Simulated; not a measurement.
# Cd on Al(100), quarter in the top layer, both faces: core shifts and d bands, part 4 of 4

Aim: core-level shifts, shell centres and work function of Cd on Al(100), quarter in the top layer, both faces. Spin–orbit coupling is left out of the bands throughout.

DFT, PBE, plane-wave PAW, default files, scalar-relativistic.

So far, work function, upper face (eV): step 2 (the clean face) 4.29; step 3 (relaxing the atoms) 4.21; step 4 (layer-resolved bands, DOS and potential) 4.21.

**5. Core levels by total-energy differences**

This step: DFT, PBE, plane-wave PAW, own files, scalar-relativistic.

Core levels are what XPS measures. Each chosen atom gets a core hole in a self-consistent pass of its own.

File input.yaml:

```yaml
crystal:
  lattice:
    - [5.713422792, 0.0, 0.0]
    - [0.0, 5.713422792, 0.0]
    - [0.0, 0.0, 22.08]
  atoms:
    - { symbol: Cd_h, position: [0.0, 0.0, 0.7062741071] }
    - { symbol: Al, position: [0.5, 0.0, 0.6830644156] }
    - { symbol: Al_h, position: [0.0, 0.5, 0.6830644156] }
    - { symbol: Al_h, position: [0.5, 0.5, 0.6840025317] }
    - { symbol: Al_h, position: [0.2486486785, 0.2486486785, 0.5909399962] }
    - { symbol: Al, position: [0.7513513215, 0.2486486785, 0.5909399962] }
    - { symbol: Al, position: [0.2486486785, 0.7513513215, 0.5909399962] }
    - { symbol: Al, position: [0.7513513215, 0.7513513215, 0.5909399962] }
    - { symbol: Al_h, position: [0.0, 0.0, 0.5] }
    - { symbol: Al, position: [0.5, 0.0, 0.5] }
    - { symbol: Al, position: [0.0, 0.5, 0.5] }
    - { symbol: Al, position: [0.5, 0.5, 0.5] }
    - { symbol: Al, position: [0.2486486785, 0.2486486785, 0.4090600038] }
    - { symbol: Al, position: [0.7513513215, 0.2486486785, 0.4090600038] }
    - { symbol: Al, position: [0.2486486785, 0.7513513215, 0.4090600038] }
    - { symbol: Al, position: [0.7513513215, 0.7513513215, 0.4090600038] }
    - { symbol: Cd, position: [0.0, 0.0, 0.2937258929] }
    - { symbol: Al, position: [0.5, 0.0, 0.3169355844] }
    - { symbol: Al, position: [0.0, 0.5, 0.3169355844] }
    - { symbol: Al, position: [0.5, 0.5, 0.3159974683] }
kpoints:
  mp_grid: { grid: [8, 8, 1] }
scf:
  occupations: { method: fermi_dirac, width: 0.05 }
  n_extra_bands: 16
hamiltonian:
  xc: pbe
  pseudopotentials: { kind: paw, source: dft }
output:
  forces: true
  write_potential: true
  volumetric_format: []
  core_levels:
    shells: { Al_h: "2p", Cd_h: "3d" }
    counted_from: fermi_level
    add_spin: false
```

Launch:

```bash
> dft run input.yaml --threads 4 --pin off --max-ram 12288MiB --backend cpu --events-out ev --progress --plain --runs-dir out
```

Numbers of over 12 decimals in the logs are rounded to 6 here.

Log:

```text
scf.n_extra_bands = 16 over 119 filled bands (N_el = 238.0): the run solves 135 bands
Engine: dft, aarch64-unknown-linux-gnu
Pseudopotentials: kind: paw
Pseudopotential: Cd, paw, valence charge 20, recommended cutoff 520 eV (normal), Cd.paw
Pseudopotential: Al, paw, valence charge 11, recommended cutoff 900 eV (normal), Al.paw
Functional definition: PBE
  parameter kappa = 0.804
  parameter beta = 0.066725
  exchange = pbe_x(kappa = kappa, mu = beta*pi^2/3)
  correlation = pbe_c(beta = beta)
Crystal: 20 atoms, lattice volume = 720.762 Å³
Basis set: ecut = 900 eV, 44157 PW (Γ), exchange–correlation on 120×120×450 points (8 copies of the dense FFT grid, shifted against one another)
Bands: 135, of which v1, the nominal top of the filled ones, is band 119 counted from 1 (118 counted from 0)
Symmetry: 1 space group operations
Space group: P1 (ITA 1), of the structure as read, at distance tolerance 9.0e-5 Å
k-points: 34 of 64 (time reversal used)
Non-local potential: Cd, projectors of the file, l = 0: 3, l = 1: 3, l = 2: 2, l = 3: 2
Non-local potential: Al, projectors of the file, l = 0: 2, l = 1: 2, l = 2: 1
PAW form: soft (Blöchl's): semilocal exchange-correlation on the pseudo side does not see the compensation charge
PAW one-centre angular grid: Cd, 590 points (default); XC on 64 Gauss nodes
PAW one-centre angular grid: Al, 110 points (default); XC on 64 Gauss nodes
Initial density: superposition of atomic densities (neutral atoms: chi_scale 0, normalization atom)
Initial wavefunctions: pseudopotential atomic-orbital guess
Functional: x = pbe(κ = 0.804, μ = 0.219515), c = pbe(β = 0.066725)
SCF iter   1: F=—  HF=-60271.366058 eV  |F-HF|=—  |Δ(HF+E_count)|=         —  Δρ=2.17e-2  dr2=3.96e1  ethr=3.10e-3  ⟨swp⟩=8.5  Hψ=19697  notcnv=0  defer=17
preconditioner: auto → LDOS  [metal: Δε(μ)=0.002 eV  Ē_g=6.536 eV  σ=0.050 eV  W_gap=0.01  n_scr=122 (ndim 8)  ℏωp=12.2 eV  f_vac=0.451  D(μ)=10.56/eV (n_scr^D=58)  β→1.0]
SCF iter   2: F=—  HF=-60267.668867 eV  |F-HF|=—  |Δ(HF+E_count)|=    3.70e0  Δρ=8.95e-3  dr2=1.23e0  ethr=3.10e-3  ⟨swp⟩=3.9  Hψ=7532  notcnv=1  defer=121
SCF iter   3: F=—  HF=-60267.682793 eV  |F-HF|=—  |Δ(HF+E_count)|=   1.39e-2  Δρ=1.03e-2  dr2=5.11e-1  ethr=5.18e-4  ⟨swp⟩=3.6  Hψ=9545  notcnv=0  defer=137
SCF iter   4: F=—  HF=-60267.517096 eV  |F-HF|=—  |Δ(HF+E_count)|=   1.66e-1  Δρ=8.32e-4  dr2=3.83e-3  ethr=2.15e-4  ⟨swp⟩=2.0  Hψ=8398  notcnv=0  defer=137
SCF iter   5: F=—  HF=-60267.516426 eV  |F-HF|=—  |Δ(HF+E_count)|=   6.70e-4  Δρ=2.75e-4  dr2=3.92e-4  ethr=1.61e-6  ⟨swp⟩=3.0  Hψ=9938  notcnv=0  defer=137
SCF iter   6: F=—  HF=-60267.516405 eV  |F-HF|=—  |Δ(HF+E_count)|=   2.13e-5  Δρ=6.32e-5  dr2=3.61e-5  ethr=1.65e-7  ⟨swp⟩=2.1  Hψ=7896  notcnv=0  defer=137
[...]
Σ components = -60267.515714   (vs F -60267.515714, Δ=0.00e0)
--- Forces (eV/Å), atoms counted from 1 ---
  atom   1  Cd_h     0.00000000     0.00000000     0.01291076
  atom   2  Al      -0.00000000     0.00000000     0.07011910
  atom   3  Al_h     0.00000000     0.00000001     0.07011910
  atom   4  Al_h     0.00000000    -0.00000000     0.06886450
  atom   5  Al_h     0.02272430     0.02272430     0.03349395
  atom   6  Al      -0.02272430     0.02272430     0.03349395
  atom   7  Al       0.02272430    -0.02272430     0.03349395
  atom   8  Al      -0.02272430    -0.02272430     0.03349396
  atom   9  Al_h     0.00000000     0.00000000     0.00000002
  atom  10  Al      -0.00000000     0.00000000     0.00000002
  atom  11  Al       0.00000000    -0.00000000     0.00000002
  atom  12  Al      -0.00000000    -0.00000000     0.00000004
  atom  13  Al       0.02272429     0.02272429    -0.03349393
[...]
atom  17  Cd      -0.00000001    -0.00000001    -0.01291087
  atom  18  Al      -0.00000002     0.00000001    -0.07011911
  atom  19  Al       0.00000000    -0.00000005    -0.07011911
  atom  20  Al      -0.00000000    -0.00000001    -0.06886454
  max |Σ_I F_I| component: 5.17e-8 eV/Å
--- Band table (eV; the first three rows and the last of 34) ---
  k-point 0: bands = [... 115 lower, 1.5554, 1.6327, 1.7297, 2.7629, 2.8955, 2.8955, 2.9502, 3.0830, ... 12 higher]
  k-point 1: bands = [... 115 lower, 2.0882, 2.2421, 2.2602, 2.3730, 2.4260, 2.4776, 3.1507, 3.4212, ... 12 higher]
  k-point 2: bands = [... 115 lower, 1.6142, 1.6484, 1.7523, 3.0208, 3.2387, 3.2876, 3.4287, 3.4812, ... 12 higher]
  k-point 33: bands = [... 115 lower, 2.7899, 2.8074, 3.0514, 3.1892, 3.5525, 3.6979, 3.6979, 3.7894, ... 12 higher]
--- Core levels from the Fermi level (as output.core_levels.counted_from types it; a hole's nearest image at 5.7 Å) ---
  the holes have no spin, as output.core_levels.add_spin types it
  atom         alike  shell      binding/eV   shift/eV difference/eV images/eV   SCF
  Cd_h 0           1     3d         404.173     +0.000       404.173         –    10
  Al_h 2           1     2p          72.912     +0.000        72.912         –     9
  Al_h 3           1     2p          72.915     +0.003        72.915         –     9
  Al_h 4           1     2p          72.960     +0.049        72.960         –     9
  Al_h 8           1     2p               –          –             –         –     –
  the dataset of Cd_h with a 3d hole: scattering error 0.001 eV; free atom: Dirac core, large and small components
  the two lines of Cd_h's 3d: 3d3/2 +4.046 eV and 3d5/2 -2.697 eV off its levels, 2 : 3 in strength
  the dataset of Al_h with a 2p hole: scattering error 0.040 eV (0.001 eV in the local channel); free atom: scalar-relativistic, large components (the file's core density is near none of the free atoms compared)
  the two lines of Al_h's 2p: 2p1/2 +0.276 eV and 2p3/2 -0.138 eV off its levels, 1 : 2 in strength
  Al_h 8 2p: not solved: the run was stopped or passed its maximum of memory
Error: SIGTERM received: cancelled by the caller after 9 completed SCF iterations, in an analysis behind the self-consistent cycle: that cycle's result was reported, and what else the deck asks for behind it is given out only as far as it was finished by then, or is formed of that: a new run makes the rest, from the state that this one saved, where it saved one
[key lines of the parts left out:]
SCF converged after 10 iterations
Free energy (F): -60267.515714 eV
Fermi energy:    2.809200 eV
```

The job ended after 35 min (4 threads of Arm Neoverse V2, shared host; peak memory 8.8 GiB).

The run was cut off at the time limit after its SCF loop had closed; no result of it is taken.

The program's message: “Error: SIGTERM received: cancelled by the caller after 9 completed SCF iterations, in an analysis behind the self-consistent cycle: that cycle's result was reported, and what else the deck asks for be …”

**6. Density and potential on the grid**

This step: DFT, PBE, plane-wave PAW, default files, scalar-relativistic.

The density, the localisation function and the potential are written on the grid, to look at the bonding.

Edit input.yaml of step 5 so:

```diff
@@ -6,7 +6,7 @@
   atoms:
-    - { symbol: Cd_h, position: [0.0, 0.0, 0.7062741071] }
+    - { symbol: Cd, position: [0.0, 0.0, 0.7062741071] }
     - { symbol: Al, position: [0.5, 0.0, 0.6830644156] }
-    - { symbol: Al_h, position: [0.0, 0.5, 0.6830644156] }
-    - { symbol: Al_h, position: [0.5, 0.5, 0.6840025317] }
-    - { symbol: Al_h, position: [0.2486486785, 0.2486486785, 0.5909399962] }
+    - { symbol: Al, position: [0.0, 0.5, 0.6830644156] }
+    - { symbol: Al, position: [0.5, 0.5, 0.6840025317] }
+    - { symbol: Al, position: [0.2486486785, 0.2486486785, 0.5909399962] }
     - { symbol: Al, position: [0.7513513215, 0.2486486785, 0.5909399962] }
@@ -14,3 +14,3 @@
     - { symbol: Al, position: [0.7513513215, 0.7513513215, 0.5909399962] }
-    - { symbol: Al_h, position: [0.0, 0.0, 0.5] }
+    - { symbol: Al, position: [0.0, 0.0, 0.5] }
     - { symbol: Al, position: [0.5, 0.0, 0.5] }
@@ -33,10 +33,8 @@
   xc: pbe
-  pseudopotentials: { kind: paw, source: dft }
+  pseudopotentials: { kind: paw }
 output:
   forces: true
+  write_density: true
   write_potential: true
-  volumetric_format: []
-  core_levels:
-    shells: { Al_h: "2p", Cd_h: "3d" }
-    counted_from: fermi_level
-    add_spin: false
+  elf: true
+  volumetric_format: npy
```

Log:

```text
[...]
Crystal: 20 atoms, lattice volume = 720.762 Å³
Basis set: ecut = 420 eV, 14181 PW (Γ), exchange–correlation on 80×80×300 points (8 copies of the dense FFT grid, shifted against one another)
Bands: 63, of which v1, the nominal top of the filled ones, is band 47 counted from 1 (46 counted from 0)
Symmetry: 16 space group operations
[...]
k-points: 15 of 64
[...]
SCF iter   1: F=—  HF=-26180.358659 eV  |F-HF|=—  |Δ(HF+E_count)|=         —  Δρ=1.01e-3  dr2=1.70e-2  ethr=1.77e-3  ⟨swp⟩=10.8  Hψ=5001  notcnv=0  defer=11
[...]
SCF iter   7: F=-26180.369536 eV  HF=-26180.369536 eV  |F-HF|=1.55e-8  |Δ(HF+E_count)|=   2.55e-7  Δρ=1.93e-6  dr2=3.21e-8  ethr=1.06e-10  ⟨swp⟩=23.2  Hψ=8085  notcnv=0
SCF 1 converged in 7 iterations: F = -26180.369536 eV  dr2 = 3.21e-8
[...]
SCF converged after 7 iterations
Free energy (F): -26180.369536 eV
[...]
Internal energy: -26180.317997 eV  (E = F + TS)
E sigma→0 (E₀):  -26180.343766 eV
Entropy (-TS):   -0.051539 eV (-2.577 meV/atom)
Fermi energy:    1.959023 eV
[...]
--- Forces (eV/Å), atoms counted from 1 ---
  atom   1  Cd     0.00000000     0.00000000     0.01155169
  atom   2  Al     0.00000000     0.00000000     0.07123097
  atom   3  Al     0.00000000     0.00000000     0.07123097
  atom   4  Al     0.00000000     0.00000000     0.06894552
  atom   5  Al     0.02284386     0.02284386     0.03342037
  atom   6  Al    -0.02284386     0.02284386     0.03342037
  atom   7  Al     0.02284386    -0.02284386     0.03342037
  atom   8  Al    -0.02284386    -0.02284386     0.03342037
  atom   9  Al    -0.00000000     0.00000000     0.00000000
  atom  10  Al    -0.00000000     0.00000000     0.00000000
  atom  11  Al     0.00000000     0.00000000     0.00000000
  atom  12  Al     0.00000000     0.00000000     0.00000000
  atom  13  Al     0.02284386     0.02284386    -0.03342037
  atom  14  Al    -0.02284386     0.02284386    -0.03342037
  atom  15  Al     0.02284386    -0.02284386    -0.03342037
  atom  16  Al    -0.02284386    -0.02284386    -0.03342037
  atom  17  Cd     0.00000000     0.00000000    -0.01155169
  atom  18  Al     0.00000000     0.00000000    -0.07123097
  atom  19  Al     0.00000000     0.00000000    -0.07123097
  atom  20  Al     0.00000000     0.00000000    -0.06894552
  max |Σ_I F_I| component: 2.78e-17 eV/Å
--- Band table (eV; the first three rows and the last of 15) ---
  k-point 0: bands = [... 43 lower, 0.7078, 0.7808, 0.8776, 1.9099, 2.0458, 2.0458, 2.1002, 2.2319, ... 12 higher]
  k-point 1: bands = [... 43 lower, 1.2384, 1.3917, 1.4097, 1.5224, 1.5760, 1.6278, 2.3006, 2.5685, ... 12 higher]
  k-point 2: bands = [... 43 lower, 0.7654, 0.7988, 0.9024, 2.1707, 2.3885, 2.4372, 2.5778, 2.6296, ... 12 higher]
  k-point 14: bands = [... 43 lower, 1.9403, 1.9577, 2.2006, 2.3383, 2.7018, 2.8465, 2.8465, 2.9381, ... 12 higher]
```

It took 16 s on 4 threads; peak memory 1.7 GiB.

Valence density in the ca plane at fractional y = 0.000, with atoms of Cd and Al within 0.2 Å of it. It is the smooth field of the valence electrons, not physical close to the nuclei.

Values in e/Å³, 8 rows by 16 columns, each cell a mean:
```
 0  0  0  0  0  0  9  2  0  0  0  0  0  0  0  8
 0  0  0  0  0  0  0  0  0  0  0  0  0  0  0  0
 0  0  0  0  0  0  0  0  0  0  0  0  0  0  0  0
 0  0  0  0  0  0  0  0  0  0  0  0  0  0  0  0
 0  0  0  0  0  0  0  0  0  0  0  0  0  0  0  0
 0  0  0  0  0  0  0  0  0  0  0  0  0  0  0  0
 0  0  0  0  0  0  1  0  0  0  0  0  0  0  0  1
 0  0  0  0  0  1 13  2  0  0  0  0  0  0  0 12
```
Columns run along c (16.0 Å, from fractional 0.00 to 0.72 of the cell), rows up along a (5.7 Å). Atoms in or near the plane, at fractional coordinates: Cd at (0.71, 0.00), Al at (0.68, 0.50), Al at (0.50, 0.00), Al at (0.50, 0.50), Cd at (0.29, 0.00), Al at (0.32, 0.50).

ELF in the ca plane at fractional y = 0.000, with atoms of Cd and Al within 0.2 Å of it. It is the smooth field of the valence electrons, not physical close to the nuclei.

Values, 8 rows by 16 columns, each cell a mean:
```
0.00 0.00 0.00 0.03 0.19 0.26 0.55 0.28 0.24 0.39 0.41 0.25 0.48 0.30 0.20 0.52
0.00 0.00 0.00 0.01 0.12 0.25 0.29 0.30 0.52 0.61 0.60 0.60 0.59 0.60 0.36 0.29
0.00 0.00 0.00 0.01 0.07 0.41 0.68 0.57 0.59 0.55 0.59 0.56 0.56 0.58 0.58 0.64
0.00 0.00 0.00 0.00 0.10 0.60 0.49 0.25 0.42 0.31 0.32 0.18 0.42 0.32 0.35 0.29
0.00 0.00 0.00 0.00 0.09 0.56 0.57 0.31 0.47 0.36 0.40 0.25 0.45 0.38 0.43 0.36
0.00 0.00 0.00 0.01 0.08 0.35 0.58 0.55 0.61 0.60 0.60 0.61 0.59 0.63 0.56 0.59
0.00 0.00 0.00 0.02 0.14 0.24 0.29 0.25 0.44 0.56 0.59 0.56 0.57 0.53 0.29 0.28
0.00 0.00 0.00 0.04 0.20 0.28 0.66 0.32 0.19 0.34 0.33 0.19 0.44 0.24 0.19 0.62
```
Columns run along c (16.0 Å, from fractional 0.00 to 0.72 of the cell), rows up along a (5.7 Å). Atoms in or near the plane, at fractional coordinates: Cd at (0.71, 0.00), Al at (0.68, 0.50), Al at (0.50, 0.00), Al at (0.50, 0.50), Cd at (0.29, 0.00), Al at (0.32, 0.50).

Electrostatic potential energy in the ca plane at fractional y = 0.000, with atoms of Cd and Al within 0.2 Å of it. With pseudopotentials it is smooth inside the atoms' cores, unlike the true potential.

Values in eV, 8 rows by 16 columns, each cell a mean:
```
  6   6   6   6   5  -3 -20  -9   4   3  -9 -12   0   4   0 -20
  6   6   6   6   6   4  -3   1   3   2   0  -2   2   2   3  -3
  6   6   6   6   6   5  -3  -5   2   2  -2  -6   2   2  -1  -6
  6   6   6   6   6   4 -11 -11   1   3 -10 -11   0   3  -9 -10
  6   6   6   6   6   4 -10 -12   1   3  -9 -12   0   3  -8 -12
  6   6   6   6   6   5   0  -1   2   2   0  -2   2   2   1  -2
  6   6   6   6   6   2  -9  -1   3   2  -2  -6   2   2   3  -8
  6   6   6   6   5  -5 -21 -11   4   3 -10 -11   0   4  -2 -21
```
Columns run along c (16.0 Å, from fractional 0.00 to 0.72 of the cell; values clipped at the 3rd and 97th percentile), rows up along a (5.7 Å). Atoms in or near the plane, at fractional coordinates: Cd at (0.71, 0.00), Al at (0.68, 0.50), Al at (0.50, 0.00), Al at (0.50, 0.50), Cd at (0.29, 0.00), Al at (0.32, 0.50).

**7. Outcome**

```json
{"work function": "4.21 eV", "change from the clean face": "-0.08 eV", "Cd 4d centre of the filled part above −10 eV, from the plotted curve, layer 1": "-8.53 eV"}
```

What this shows: The Fermi level of Cd on Al(100), quarter in the top layer, both faces lies 4.21 eV below the vacuum, a change of -0.08 eV from the clean face. Only the strongest levels a point were stored, too few to count surface states. A full set of core levels wasn't obtained: the run with holes didn't end in its time. At 21.2 eV the valence spectrum has its highest listed peak within 10.8 eV at 8.6 eV (Cd 4d). At 1486.7 eV the valence spectrum has its highest listed peak within 12.2 eV at 8.6 eV (Cd 4d). The shell named is the one with most of the intensity, cross sections included, not always the one with most states there. In the main run, from 1486.7 eV towards hard X-rays the Al 3s share grows by 20 points, as its cross section falls more slowly with photon energy than those of the shells it gains on. Semilocal functionals put filled localised shells such as Cd 4d too near the top of the filled states. Spin–orbit coupling is left out, which matters for the heavy atoms here. The slab's own atoms span 9.1 Å, so bulk bands appear as a few quantum-well levels, and states of the two faces can mix.

[Logs are printed without paths, hosts, clocks, repeated set-up lines and the standing remarks that a program may print on its own settings, such as how far it seeks lower states.]

[Hosts, paths, dates, database ids (printed as entryN), source tags and the programs' standing remarks are cut or masked in the printed files.]

[Maps of the electrostatic potential energy from the program leave out the sawtooth potential of an applied field or a dipole correction, so their vacuum need not be flat; work functions include it.]
